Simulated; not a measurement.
# BiN (hypothetical): electronic free energy of the static lattice less the lowest against volume, fitted and tested on a withheld row

System: BiN (hypothetical), 1 Bi and 1 N in the cell, space group F-43m. From the study “BiN (hypothetical, F-43m): a volume series of phonon spectra”.

Method: DFT PBE, scalar-relativistic, plane waves, PAW. Settings shared by all rows: cutoff 420 eV, 16×16×16 k-mesh, Methfessel-Paxton occupations, smearing width 0.2 eV. Imaginary modes appear at V/V0 = 0.97, 0.985, 1, 1.015, 1.03 and 1.05, so too few stable volumes remain for a free-energy fit. In a metal soft modes also hang on the k-mesh and the smearing, which were not converged here.

Each row is one run; the cell is scaled evenly and the fractional positions agree within 0.0002.

Results; the value marked ? is withheld (times on 4 threads of Arm Neoverse V1, shared host):

| volume (Å³/atom) | electronic free energy of the static lattice less the lowest (meV/atom) | time |
| --- | --- | --- |
| 20.757 | 4.08 | 2 s |
| 21.078 | 0.05 | 2 s |
| 21.72 | 0.00 | 2.1 s |
| 22.041 | ? | 2.1 s |
| 22.469 | 11.63 | 2.1 s |

**Question.** Fit the rows given and predict the electronic free energy of the static lattice less the lowest at volume = 22.041 Å³/atom.

**Law.** Energy against volume follows the Birch–Murnaghan form, which is a polynomial in the Eulerian strain: second order (which fixes B′ at 4), a parabola in t = (V/21.72)^(−2/3) − 1. In symbols, E = c0 + c1 t + c2 t², with electronic free energy of the static lattice less the lowest in meV/atom.

**Fit.** Least squares on 4 rows gives c0 = -0.0093354, c1 = -245.419 and c2 = 12327.7.

| volume (Å³/atom) | t | computed | fit | computed − fit |
| --- | --- | --- | --- | --- |
| 20.757 | 0.030695 | 4.08 | 4.072 | 0.008 |
| 21.078 | 0.020204 | 0.05 | 0.064 | -0.014 |
| 21.72 | 0 | 0.00 | -0.009 | 0.009 |
| 22.469 | -0.022349 | 11.63 | 11.633 | -0.003 |

The slope vanishes at t = 0.009954, so the minimum lies at V = 21.72 × (1 + t)^(−3/2) = 21.4 Å³/atom. There B = V d²E/dV² = (4/9)(1 + t)² (d²E/dt²) / V = 83.7 GPa.

**Prediction.** At volume = 22.041 Å³/atom, t = -0.0097329, so the law predicts 3.547 meV/atom. The computed value is 3.55 meV/atom, within one unit of its last digit of the prediction. The row lies between fitted rows, so this is an interpolation.

[Hosts, paths, dates, database ids (printed as entryN), source tags and the programs' standing remarks are cut or masked in the printed files.]

[A step with changed settings may run another functional than the one named; its input shows which.]
